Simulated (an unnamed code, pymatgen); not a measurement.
# Powder pattern of MoS

Space group P-1 (no. 2), a = 3.5688 Å, b = 3.5702 Å, c = 10.5118 Å, α = 80.28°, β = 85.75°, γ = 75.26°.

| site | atom | x | y | z |
| --- | --- | --- | --- | --- |
| 2i | Mo | 0.6920 | 0.6694 | 0.5602 |
| 2i | S | 0.6915 | 0.7552 | 0.3301 |

A made-up structure: cell and coordinates come from a PBE relaxation of a made-up starting structure.

Q: Which lines appear with Co Kα1 X-rays, λ = 1.78896 Å between 0° and 50°, and how strong are they (the 25 strongest lines; no thermal factor)?

```csv
2θ (°),d (Å),I,hkl
9.911,10.3554,100.0,001
19.896,5.1777,4.9,002
30.037,3.4518,0.0,003
30.057,3.4496,1.5,100
30.407,3.4108,1.4,010
30.501,3.4005,1.1,011
31.402,3.3053,0.6,101
32.040,3.2412,1.1,1 0 -1
33.547,3.0995,1.0,0 1 -1
35.738,2.9151,0.1,102
36.872,2.8285,1.2,1 0 -2
37.156,2.8076,3.2,111
37.354,2.7932,3.3,110
39.233,2.6643,1.4,0 1 -2
39.608,2.6401,1.1,013
39.714,2.6334,1.6,112
40.274,2.5982,0.9,1 1 -1
42.268,2.4809,1.8,103
43.743,2.4011,1.9,1 0 -3
44.630,2.3557,0.9,113
45.479,2.3141,0.0,1 1 -2
46.696,2.2570,2.0,0 1 -3
47.152,2.2364,2.4,014
48.620,2.1728,2.8,1 -1 0
48.906,2.1608,2.5,-1 1 1
```

The strongest lines are 001 at 9.91°, 002 at 19.90° and 110 at 37.35°. These are simulated lines (pymatgen; kinematic powder X-ray diffraction, neutral independent atoms without anomalous dispersion, Lorentz-polarisation factor of an unpolarised beam without monochromator).

Intensity goes as |F|² × multiplicity × Lorentz-polarisation factor, with F = Σ f exp(−B s²) × Σ exp 2πi(hx + ky + lz) over the elements, s = sin θ/λ (f in electrons):

| hkl | s (Å⁻¹) | Mo: f·T × phase sum | S: f·T × phase sum | abs F | m | LP | I |
| --- | --- | --- | --- | --- | --- | --- | --- |
| 001 | 0.048 | 41.06 × (-1.86) | 15.52 × (-0.96) | 91.3 | 2 | 265.1 | 100.0 |
| 003 | 0.145 | 36.21 × (-0.84) | 12.75 × (2.00) | 5.1 | 2 | 27.0 | 0.0 |
| 0 1 -2 | 0.188 | 33.88 × (-1.91) | 11.45 × (1.65) | 45.6 | 2 | 15.1 | 1.4 |

For 001, |F| is 81 % of what all atoms in phase would give; for 003 it is 5 %.

Wall times of the underlying runs (MoS), all on 4 threads of Arm Neoverse V1, shared host:

| program | run | level | atoms | k-mesh | cutoff | wall time |
| --- | --- | --- | --- | --- | --- | --- |
| pymatgen | X-ray powder pattern | – | – | – | – | 1.4 s |
| unnamed code | cell relaxation | PBE | 4 | 7×7×3 | 420 eV | 1.9 min |

[Logs are printed without paths, hosts, clocks, repeated set-up lines and the standing remarks that a program may print on its own settings, such as how far it seeks lower states.]

[A formula made up here can match a known compound.]
